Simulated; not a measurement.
Records of electronic-structure calculations.

**The 1T-SnS2 bilayer (AA) between two gates**

The cell holds 6 atoms: 4 S and 2 Sn. Its edges and angles: a = 3.667 Å, b = 3.667 Å, c = 45.377 Å, α = 90.0°, β = 90.0°, γ = 120.0°. Regions: layer 1: 1T-SnS2, 3 atoms (2 S and 1 Sn); layer 2: 1T-SnS2, 3 atoms (2 S and 1 Sn). Vacuum lies along c.

```xyz
6
Lattice="3.6673 0.0000 0.0000 -1.8337 3.1760 0.0000 0.0000 0.0000 45.3773" Properties=species:S:1:pos:R:3
S     1.8337    1.0587   18.3000
Sn    0.0000    0.0000   19.7826
S     0.0000    2.1173   21.2627
S     1.8337    1.0587   24.1146
Sn    0.0000    0.0000   25.5947
S     0.0000    2.1173   27.0773
```

```
method                                   : plane-wave DFT, PBE-D3(BJ), built-in PAW (set soft_1); PAW set soft_1 (and 1 further level or step)
program                                  : unnamed code
settings of one run                      : cutoff 420 eV, 24×24×1 k-mesh, smearing width 0.02585 eV, 2 layers, stack 1T-SnS2 bilayer (AA), gates two, opposite, displacement field 0, PAW set soft 1, distance from the layer to a gate 5 Å
cost                                     : 9 runs, 6.3 min in all on 4 threads of Intel Xeon Platinum 8488C (Sapphire Rapids), shared host (the runs of this entry)
notes                                    : The program’s warnings: xc potential rough in thin density. Spin-orbit coupling is left out, which matters for the bands of elements this heavy.
gap with uncharged gates                 : 1.52 eV
electrostatic distance between the gates : 9.07 Å
geometric distance between the gates     : 18.8 Å
gap at 3.62 V/nm                         : 1.31 eV
```

The gap goes from 1.52 to 1.31 eV at 3.6 V/nm. The layers screen the field: the voltage is that of a vacuum gap 9.7 Å narrower than the real distance.

[Logs are printed without paths, hosts, clocks, repeated set-up lines and the standing remarks that a program may print on its own settings, such as how far it seeks lower states.]

[Hosts, paths, dates, database ids (printed as entryN), source tags and the programs' standing remarks are cut or masked in the printed files.]

[Maps of the electrostatic potential energy from the program leave out the sawtooth potential of an applied field or a dipole correction, so their vacuum need not be flat; planar profiles and work functions include it.]
